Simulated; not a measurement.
# A frame of liquid 1,4-dioxane from 340 K (182 atoms): where an added charge goes, part 3 of 4

Does an extra electron or hole in a frame of liquid 1,4-dioxane from 340 K (182 atoms) stay spread out, or do the atoms trap it?

Kohn-Sham DFT, PBE+D3(BJ), PAW (set soft_2), plane waves.

The cell: 52 C, 26 O and 104 H. The network of contacts between molecules at the start is that of the classical potential that made the cell. The Brillouin zone is sampled at Γ only, in a cell whose shortest periodic width is 12 Å. The liquid is relaxed first.

So far. Step 3 (Relaxation): The relaxation converged after 46 steps, 7.90 eV below its start, with a largest force component of 0.026 eV/Å. Step 5 (An extra electron, atoms held): An extra electron, atoms held: the energy stands 3.89 eV above that of the reference, with a moment of 0.42 μB. An odd electron should give 1 μB; this run ended with the carrier shared between both spins.

## 6. An extra electron, atoms relaxed

The atoms now respond to the charge; the energy gained comes from screening by the atoms, from trapping if the charge localises, and from any strain left in the reference.

input.yaml reads:

```yaml
crystal:
  lattice:
    - [12.26837, 0.0, 0.0]
    - [0.0, 12.26837, 0.0]
    - [0.0, 0.0, 12.26837]
  atoms:
    [... the 182 atom lines of step 4 ...]
total_charge: -1
kpoints:
  mp_grid: { grid: [1, 1, 1] }
hamiltonian:
  xc: pbe
  dispersion: d3bj
scf:
  occupations: { method: fermi_dirac, width: 0.01 }
  lower_state_search: "off"
output:
  forces: true
magnetization:
  spin_polarized: true
  initial_magnetization: 1
relax:
  f_tol: 0.05
  max_steps: 90
```

The run is started by

```bash
dft run input.yaml --threads 4 --pin off --max-ram 8192MiB --backend cpu --events-out ev --progress --plain --runs-dir out
```

Numbers of over 12 decimals in the logs are rounded to 6 here.

What it wrote:

```text
[...]
Crystal: 182 atoms, lattice volume = 1846.548 Å³
Basis set: ecut = 420 eV, 36137 PW (Γ), exchange–correlation on 180×180×180 points (8 copies of the dense FFT grid, shifted against one another)
Bands: 417, of which v1, the nominal top of the filled ones, is band 235 counted from 1 (234 counted from 0)
Symmetry: 1 space group operations
[...]
k-points: 1
[...]
Starting moments: Σ|m| = 1 μB on 182 of 182 sites
[...]
SCF iter   1: F=—  HF=-29529.635915 eV  |F-HF|=—  |Δ(HF+E_count)|=         —  Δρ=5.97e-2 (↑5.95e-2 ↓5.97e-2)  dr2=2.41e2  dr2_m=3.79e-3  M=1.000 μB ∫|m|=1.008 μB  β_m=1.00  ethr=3.10e-3  ⟨swp⟩=6.0  Hψ=3792  notcnv=0  defer=2
[...]
SCF iter   2: F=—  HF=-29478.191899 eV  |F-HF|=—  |Δ(HF+E_count)|=         —  Δρ=3.78e-2 (↑3.78e-2 ↓3.78e-2)  dr2=8.65e1  dr2_m=1.84e-4  M=0.826 μB ∫|m|=0.862 μB  β_m=0.30  ethr=3.10e-3  ⟨swp⟩=3.0  Hψ=1412  notcnv=0  defer=346
[...]
SCF iter   8: F=—  HF=-29447.837747 eV  |F-HF|=—  |Δ(HF+E_count)|=   1.05e-2  Δρ=1.72e-4 (↑1.68e-4 ↓1.72e-4)  dr2=1.23e-3  dr2_m=1.82e-4  M=0.499 μB ∫|m|=0.529 μB  β_m=0.30  ethr=1.91e-6  ⟨swp⟩=2.5  Hψ=823  notcnv=0  defer=352
[...]
SCF iter  10: F=—  HF=-29447.840608 eV  |F-HF|=—  |Δ(HF+E_count)|=   1.82e-3  Δρ=3.42e-5 (↑3.42e-5 ↓3.19e-5)  dr2=7.79e-5  dr2_m=3.95e-6  M=0.471 μB ∫|m|=0.488 μB  β_m=0.64  ethr=1.44e-7  ⟨swp⟩=3.0  Hψ=914  notcnv=0  defer=352
[...]
SCF iter  13: F=-29447.840757 eV  HF=-29447.840756 eV  |F-HF|=1.05e-6  |Δ(HF+E_count)|=   6.79e-6  Δρ=6.22e-6 (↑6.22e-6 ↓4.82e-6)  dr2=3.06e-6  dr2_m=3.52e-7  M=0.441 μB ∫|m|=0.456 μB  β_m=0.92  ethr=6.19e-10  ⟨swp⟩=1.0  Hψ=1794  notcnv=0
SCF iter  14: F=-29447.840761 eV  HF=-29447.840761 eV  |F-HF|=1.09e-7  |Δ(HF+E_count)|=   4.25e-6  Δρ=4.03e-6 (↑4.03e-6 ↓3.42e-6)  dr2=1.31e-6  dr2_m=1.16e-7  M=0.435 μB ∫|m|=0.449 μB  ethr=6.19e-10  ⟨swp⟩=1.0  Hψ=1764  notcnv=0
SCF 1 converged in 14 iterations: F = -29447.840761 eV  dr2 = 1.31e-6
[...]
relax step   1: F+E_penalty+E_count = -29447.84076074 eV  Δ(F+E_penalty+E_count) = +0.000e0 eV  max|allowed force component| = 1.187e-1 eV/Å  Δτ_max = 0.0000 Å  (14 SCF iters, dr2 threshold 6.25e-5 eV, accepted)
[... from here on, the SCF cycles and remarks between the steps are left out ...]
relax step   2: F+E_penalty+E_count = -29447.86263069 eV  Δ(F+E_penalty+E_count) = -2.187e-2 eV  max|allowed force component| = 6.567e-2 eV/Å  Δτ_max = 0.0789 Å  (11 SCF iters, accepted)
relax step   3: F+E_penalty+E_count = -29447.88503637 eV  Δ(F+E_penalty+E_count) = -2.241e-2 eV  max|allowed force component| = 5.901e-2 eV/Å  Δτ_max = 0.1951 Å  (16 SCF iters, accepted)
relax step   4: F+E_penalty+E_count = -29447.89486066 eV  Δ(F+E_penalty+E_count) = -9.824e-3 eV  max|allowed force component| = 5.923e-2 eV/Å  Δτ_max = 0.0963 Å  (12 SCF iters, accepted)
relax step   5: F+E_penalty+E_count = -29447.90570753 eV  Δ(F+E_penalty+E_count) = -1.085e-2 eV  max|allowed force component| = 9.648e-2 eV/Å  Δτ_max = 0.1389 Å  (12 SCF iters, dr2 threshold 2.83e-6 eV, accepted)
relax step   6: F+E_penalty+E_count = -29447.91044778 eV  Δ(F+E_penalty+E_count) = -4.740e-3 eV  max|allowed force component| = 7.214e-2 eV/Å  Δτ_max = 0.0383 Å  (6 SCF iters, dr2 threshold 9.31e-6 eV, accepted)
relax step   7: F+E_penalty+E_count = -29447.91693642 eV  Δ(F+E_penalty+E_count) = -6.489e-3 eV  max|allowed force component| = 2.790e-2 eV/Å  Δτ_max = 0.0969 Å  (9 SCF iters, dr2 threshold 2.91e-6 eV, accepted)
relax step   8: F+E_penalty+E_count = -29447.91693649 eV  Δ(F+E_penalty+E_count) = -7.077e-8 eV  max|allowed force component| = 2.788e-2 eV/Å  Δτ_max = 0.0000 Å  (2 SCF iters, accepted)
relax step   9: F+E_penalty+E_count = -29447.91956497 eV  Δ(F+E_penalty+E_count) = -2.628e-3 eV  max|allowed force component| = 2.671e-2 eV/Å  Δτ_max = 0.0952 Å  (11 SCF iters, accepted)
relax step  10: F+E_penalty+E_count = -29447.92108941 eV  Δ(F+E_penalty+E_count) = -1.524e-3 eV  max|allowed force component| = 3.259e-2 eV/Å  Δτ_max = 0.0573 Å  (9 SCF iters, accepted)
relax step  11: F+E_penalty+E_count = -29447.92292437 eV  Δ(F+E_penalty+E_count) = -1.835e-3 eV  max|allowed force component| = 3.829e-2 eV/Å  Δτ_max = 0.0636 Å  (9 SCF iters, accepted)
SCF converged after 9 iterations
Magnetization: 0.9644 μB (234.9822 up, 234.0178 down)
Absolute magnetization: 0.9870 μB (∫|ρ↑−ρ↓|, with the PAW one-centre terms)
[...]
Per-site moments (μB) at R_I (Å): [(0.000767294, 0.454095), (0.00485838, 0.453849), (-0.000126165, 0.591393), (0.00109511, 0.454330), (0.00179088, 0.453943), [...]
Free energy (F): -29447.922924 eV
[...]
Internal energy: -29447.921139 eV  (E = F + TS)
E sigma→0 (E₀):  -29447.922032 eV
Entropy (-TS):   -0.001785 eV (-0.010 meV/atom)
Fermi energy:    3.770132 eV
[...]
Σ components = -29447.922924   (vs F -29447.922924, Δ=0.00e0)
--- Forces (eV/Å), atoms counted from 1 ---
  atom   1  C      0.00607272     0.00047957     0.00140466
  atom   2  C     -0.00169839     0.00005594    -0.00322553
  atom   3  O      0.00158096    -0.00868447    -0.00327250
  atom   4  C      0.00036573    -0.00076582     0.00751375
[...]
atom 182  H     -0.00022660    -0.00150401    -0.00190908
  max |Σ_I F_I| component: 1.33e-4 eV/Å
--- Relaxed structure (11 steps of the walk, 11 accepted, 0 SCFs on fresh bases) ---
  F+E_penalty+E_count = -29447.92292437 eV   max|allowed force component| = 3.829e-2 eV/Å
  atoms:
    - { symbol: C, position: [0.859850, 0.244622, 0.572066] }
    - { symbol: C, position: [0.923729, 0.350300, 0.572614] }
    - { symbol: O, position: [0.973855, 0.372321, 0.468730] }
    - { symbol: C, position: [-0.00176443, 0.274965, 0.408866] }
[...]
- { symbol: H, position: [0.481597, 0.457931, 0.569594] }
```

Run time: 7.4 min. Hardware: 4 threads of Arm Neoverse V1, shared host; peak memory 4.1 GiB; 29 min of CPU time.

The relaxation converged after 11 steps, 0.0822 eV below its start, with a largest force component of 0.038 eV/Å.

An extra electron, atoms relaxed: the energy stands 3.81 eV above that of the reference, with a moment of 0.96 μB.

## 7. An extra electron, levels at the relaxed geometry

A single point at the new geometry gives levels and spin density.

input.yaml reads:

```yaml
crystal:
  lattice:
    - [12.26837, 0.0, 0.0]
    - [0.0, 12.26837, 0.0]
    - [0.0, 0.0, 12.26837]
  atoms:
    - { symbol: C, position: [0.85985, 0.24462, 0.57207] }
    - { symbol: C, position: [0.92373, 0.3503, 0.57261] }
    - { symbol: O, position: [0.97385, 0.37232, 0.46873] }
    - { symbol: C, position: [0.99824, 0.27496, 0.40887] }
    - { symbol: C, position: [0.02128, 0.17954, 0.48399] }
    - { symbol: O, position: [0.92793, 0.15157, 0.54877] }
    [... 170 atom lines left out ...]
    - { symbol: H, position: [0.32045, 0.56492, 0.60013] }
    - { symbol: H, position: [0.24469, 0.65089, 0.5115] }
    - { symbol: H, position: [0.57054, 0.60819, 0.46689] }
    - { symbol: H, position: [0.49084, 0.57883, 0.34943] }
    - { symbol: H, position: [0.5407, 0.4079, 0.447] }
    - { symbol: H, position: [0.4816, 0.45793, 0.56959] }
total_charge: -1
kpoints:
  mp_grid: { grid: [1, 1, 1] }
hamiltonian:
  xc: pbe
  dispersion: d3bj
scf:
  occupations: { method: fermi_dirac, width: 0.01 }
  lower_state_search: "off"
output:
  forces: true
  stress: true
  populations: true
  dos:
    method: { smearing: { sigma: 0.08 } }
    de: 0.1
    projected: { site_lists: { C: [C], H: [H], O: [O] } }
  eigenvalues: true
  write_density: true
  write_potential: true
  volumetric_format: npy
magnetization:
  spin_polarized: true
  initial_magnetization: 1
```

What it wrote:

```text
[...]
Crystal: 182 atoms, lattice volume = 1846.548 Å³
Basis set: ecut = 420 eV, 36137 PW (Γ), exchange–correlation on 180×180×180 points (8 copies of the dense FFT grid, shifted against one another)
Bands: 417, of which v1, the nominal top of the filled ones, is band 235 counted from 1 (234 counted from 0)
Symmetry: 1 space group operations
[...]
k-points: 1
[...]
Starting moments: Σ|m| = 1 μB on 182 of 182 sites
[...]
SCF iter   1: F=—  HF=-29529.483772 eV  |F-HF|=—  |Δ(HF+E_count)|=         —  Δρ=5.97e-2 (↑5.95e-2 ↓5.97e-2)  dr2=2.41e2  dr2_m=3.94e-3  M=1.000 μB ∫|m|=1.009 μB  β_m=1.00  ethr=3.10e-3  ⟨swp⟩=6.0  Hψ=3788  notcnv=0  defer=6
[...]
SCF iter   2: F=—  HF=-29478.113454 eV  |F-HF|=—  |Δ(HF+E_count)|=         —  Δρ=3.78e-2 (↑3.77e-2 ↓3.78e-2)  dr2=8.64e1  dr2_m=2.36e-4  M=0.731 μB ∫|m|=0.768 μB  β_m=0.30  ethr=3.10e-3  ⟨swp⟩=3.0  Hψ=1413  notcnv=0  defer=347
[...]
SCF iter   9: F=—  HF=-29447.919930 eV  |F-HF|=—  |Δ(HF+E_count)|=   1.19e-3  Δρ=1.41e-4 (↑1.41e-4 ↓1.02e-4)  dr2=8.29e-4  dr2_m=1.63e-4  M=0.985 μB ∫|m|=1.008 μB  β_m=0.30  ethr=4.95e-7  ⟨swp⟩=3.0  Hψ=792  notcnv=0  defer=352
[...]
SCF iter  11: F=—  HF=-29447.919953 eV  |F-HF|=—  |Δ(HF+E_count)|=   1.85e-4  Δρ=5.49e-5 (↑5.49e-5 ↓3.05e-5)  dr2=5.17e-4  dr2_m=1.14e-5  M=0.943 μB ∫|m|=0.966 μB  β_m=0.82  ethr=1.77e-7  ⟨swp⟩=3.5  Hψ=841  notcnv=0  defer=352
[...]
SCF iter  16: F=-29447.922930 eV  HF=-29447.922930 eV  |F-HF|=1.00e-7  |Δ(HF+E_count)|=   9.98e-7  Δρ=9.17e-7 (↑9.17e-7 ↓6.90e-7)  dr2=5.93e-8  dr2_m=6.58e-9  M=0.965 μB ∫|m|=0.987 μB  β_m=0.92  ethr=2.13e-11  ⟨swp⟩=17.5  Hψ=7672  notcnv=0
SCF iter  17: F=-29447.922930 eV  HF=-29447.922930 eV  |F-HF|=3.30e-8  |Δ(HF+E_count)|=   2.27e-8  Δρ=5.00e-7 (↑4.78e-7 ↓5.00e-7)  dr2=1.94e-8  dr2_m=4.52e-10  M=0.964 μB ∫|m|=0.986 μB  ethr=1.26e-11  ⟨swp⟩=7.0  Hψ=4592  notcnv=0
SCF 1 converged in 17 iterations: F = -29447.922930 eV  dr2 = 1.94e-8
[...]
SCF converged after 17 iterations
Magnetization: 0.9643 μB (234.9822 up, 234.0178 down)
Absolute magnetization: 0.9869 μB (∫|ρ↑−ρ↓|, with the PAW one-centre terms)
[...]
Per-site moments (μB) at R_I (Å): [(0.000767037, 0.454075), (0.00485913, 0.453882), (-0.000126188, 0.591411), (0.0010947, 0.454320), (0.00179016, 0.453930), [...]
Free energy (F): -29447.922930 eV
[...]
Internal energy: -29447.921141 eV  (E = F + TS)
E sigma→0 (E₀):  -29447.922035 eV
Entropy (-TS):   -0.001790 eV (-0.010 meV/atom)
Fermi energy:    3.770085 eV
[...]
Σ components = -29447.922930   (vs F -29447.922930, Δ=0.00e0)
--- Forces (eV/Å), atoms counted from 1 ---
  atom   1  C      0.00571513     0.00101633    -0.00278673
  atom   2  C     -0.00339032     0.00091305    -0.00032220
  atom   3  O      0.00274670    -0.00958853    -0.00417735
  atom   4  C     -0.00281244     0.00150680     0.00502839
[...]
atom 182  H     -0.00024347    -0.00154763    -0.00196283
  max |Σ_I F_I| component: 9.45e-5 eV/Å
--- Stress (GPa, compression-positive) ---
       -0.535171      -0.018411       0.052415
       -0.018411      -0.399643      -0.034656
        0.052414      -0.034657      -0.516252
  P = ⅓ Tr σ = -0.4837 GPa (-4.837 kbar)
--- Band table (eV) ---
[...]
--- Löwdin populations: 182 sites ---
  site symbol       q [e]    m [muB]
     0      C      4.0818     0.0048
     1      C      4.0908     0.0203
     2      O      6.3620    -0.0003
[...]
181      H      0.8388     0.0009
  spilling = 0.014079 (of n_electrons = 469.000000)
```

Wall time 92 s (4 threads); peak memory 4.2 GiB; 6.1 min of CPU time.

An extra electron, levels at the relaxed geometry: the energy stands 3.81 eV above that of the reference, with a moment of 0.96 μB.

The levels nearest the highest filled one (over half full), pooled over k-points and spins:

```csv
level less the highest filled one (eV),occupation
-4.29,1
-4.25,1
-4.24,1
0,0.982
0.0802,0.018
0.404,0
0.454,0
0.629,0
```

Spin density in the ac plane at fractional y = 0.097, with atoms of H and C and O within 0.2 Å of it.

Values in units of 1e-3 e/Å³, 13 rows by 16 columns, each cell a mean:
```
 1.1  0.5  0.2  0.3  0.2  0.1  0.2  0.5  0.8  0.9  1.2  0.8 -0.2  0.2  0.4  0.1
 1.0  0.2  0.4  0.3  0.2  0.1  1.9  1.0  0.1  0.4  0.6  0.3  0.0 -0.3  0.1  0.0
 0.3  0.4  0.4  0.1  0.1  0.3  0.1  0.1  0.0  0.2  0.3  0.2  0.0  0.0  0.3  0.1
 1.1  0.8  0.4  0.0  0.0  0.1  0.2  0.0  0.0  0.1  0.2  0.2  0.1  0.0  0.1  0.9
 0.5  0.6  0.5  0.4  0.4  0.5  0.3  0.1  0.0  0.0  0.2  0.2  0.0  0.0  0.1  0.4
 0.1  0.1  0.5  0.6  0.7  0.6  0.3  0.1  0.0  0.0  0.0  0.0  0.0  0.0  0.0  0.0
 0.1  0.0  0.3  0.4  0.5  0.5  0.4  0.1  0.0  0.0  0.0  0.0  0.0  0.1  0.1  0.0
 0.7  0.5  0.3  0.3  0.3  0.2  0.1  0.0  0.0  0.0  0.1  0.2  0.2  0.3  0.5  0.6
 0.8  0.6  0.4  0.3  0.2  0.1  0.0  0.1  0.0  0.1  0.2  0.4  0.5  0.6  0.7  0.8
 0.8  0.7  0.4  0.2  0.1  0.1  0.0  0.0  0.0  0.3  0.1  0.6  0.9  1.1  1.0  0.8
 0.6  0.5  0.3  0.2  0.2  0.1  0.1  0.1  0.3  1.2  0.2  0.6  0.9  1.5  1.1  0.6
 0.1  0.2  0.2  0.2  0.3  0.4  0.3  0.4  0.5  0.4  0.4  0.5  0.2  0.3  0.2  0.0
-0.5  0.0  0.1  0.2  0.3  0.4  0.5  0.9  1.0  1.1  1.2  0.9  0.0  0.2  0.2 -0.2
```
Columns run along a (12.3 Å), rows up along c (12.3 Å). Atoms in or near the plane, at fractional coordinates: H at (0.04, 0.44), C at (0.43, 0.85), O at (0.99, 0.03), C at (0.02, 0.92), O at (0.83, 0.86), H at (0.86, 0.13), H at (0.96, 0.76), O at (0.48, 0.27), H at (0.43, 0.43), H at (0.63, 0.43), H at (0.65, 0.22).

## 8. Neutral at the geometry of the electron

The neutral cell at the new geometry gives the energy of that geometry without the charge.

input.yaml reads:

```yaml
crystal:
  lattice:
    - [12.26837, 0.0, 0.0]
    - [0.0, 12.26837, 0.0]
    - [0.0, 0.0, 12.26837]
  atoms:
    [... the 182 atom lines of step 7 ...]
kpoints:
  mp_grid: { grid: [1, 1, 1] }
hamiltonian:
  xc: pbe
  dispersion: d3bj
scf:
  occupations: { method: fermi_dirac, width: 0.05 }
output:
  forces: true
  stress: true
  populations: true
  dos:
    method: { smearing: { sigma: 0.08 } }
    de: 0.1
    projected: { site_lists: { C: [C], H: [H], O: [O] } }
  eigenvalues: true
```

What it wrote:

```text
[...]
Crystal: 182 atoms, lattice volume = 1846.548 Å³
Basis set: ecut = 420 eV, 36137 PW (Γ), exchange–correlation on 180×180×180 points (8 copies of the dense FFT grid, shifted against one another)
Bands: 416, of which v1, the nominal top of the filled ones, is band 234 counted from 1 (233 counted from 0)
Symmetry: 1 space group operations
[...]
k-points: 1
[...]
SCF iter   1: F=—  HF=-29451.786184 eV  |F-HF|=—  |Δ(HF+E_count)|=         —  Δρ=7.00e-3  dr2=1.05e0  ethr=1.77e-3  ⟨swp⟩=6.0  Hψ=1880  notcnv=0  defer=26
[...]
SCF iter   8: F=—  HF=-29451.639628 eV  |F-HF|=—  |Δ(HF+E_count)|=   1.92e-6  Δρ=5.00e-6  dr2=6.16e-7  ethr=2.21e-9  ⟨swp⟩=2.0  Hψ=473  notcnv=0  defer=176
SCF iter   9: F=-29451.639628 eV  HF=-29451.639628 eV  |F-HF|=3.06e-8  |Δ(HF+E_count)|=   1.60e-8  Δρ=1.72e-6  dr2=7.34e-8  ethr=2.14e-11  ⟨swp⟩=14.0  Hψ=2635  notcnv=0
SCF 1 converged in 9 iterations: F = -29451.639628 eV  dr2 = 7.34e-8
[...]
SCF converged after 9 iterations
Free energy (F): -29451.639628 eV
[...]
Internal energy: -29451.639628 eV  (E = F + TS)
E sigma→0 (E₀):  -29451.639628 eV
Fermi energy:    1.614042 eV
[...]
Σ components = -29451.639628   (vs F -29451.639628, Δ=0.00e0)
--- Forces (eV/Å), atoms counted from 1 ---
  atom   1  C      0.00001676    -0.04165841     0.04674252
  atom   2  C      0.00352216     0.06048602    -0.07494716
  atom   3  O      0.00066488     0.04572004     0.15667590
  atom   4  C      0.03163245    -0.08077889    -0.06799602
[...]
atom 182  H     -0.00064338    -0.00214156     0.00607524
  max |Σ_I F_I| component: 1.93e-4 eV/Å
--- Stress (GPa, compression-positive) ---
       -0.527977      -0.020156       0.028506
       -0.020156      -0.336148      -0.024748
        0.028506      -0.024748      -0.487326
  P = ⅓ Tr σ = -0.4505 GPa (-4.505 kbar)
--- Band table (eV) ---
[...]
--- Löwdin populations: 182 sites ---
  site symbol       q [e]
     0      C      4.0765
     1      C      4.0756
     2      O      6.3580
[...]
181      H      0.8397
  spilling = 0.013426 (of n_electrons = 468.000000)
```

Run time: 31 s. Hardware: 4 threads; peak memory 2.5 GiB.

Neutral at the geometry of the electron: the energy stands 0.0928 eV above that of the reference.

(Continued in part 4 of 4.)

[Logs are printed without paths, hosts, clocks, repeated set-up lines and the standing remarks that a program may print on its own settings, such as how far it seeks lower states.]

[Hosts, paths, dates, database ids (printed as entryN), source tags and the programs' standing remarks are cut or masked in the printed files.]
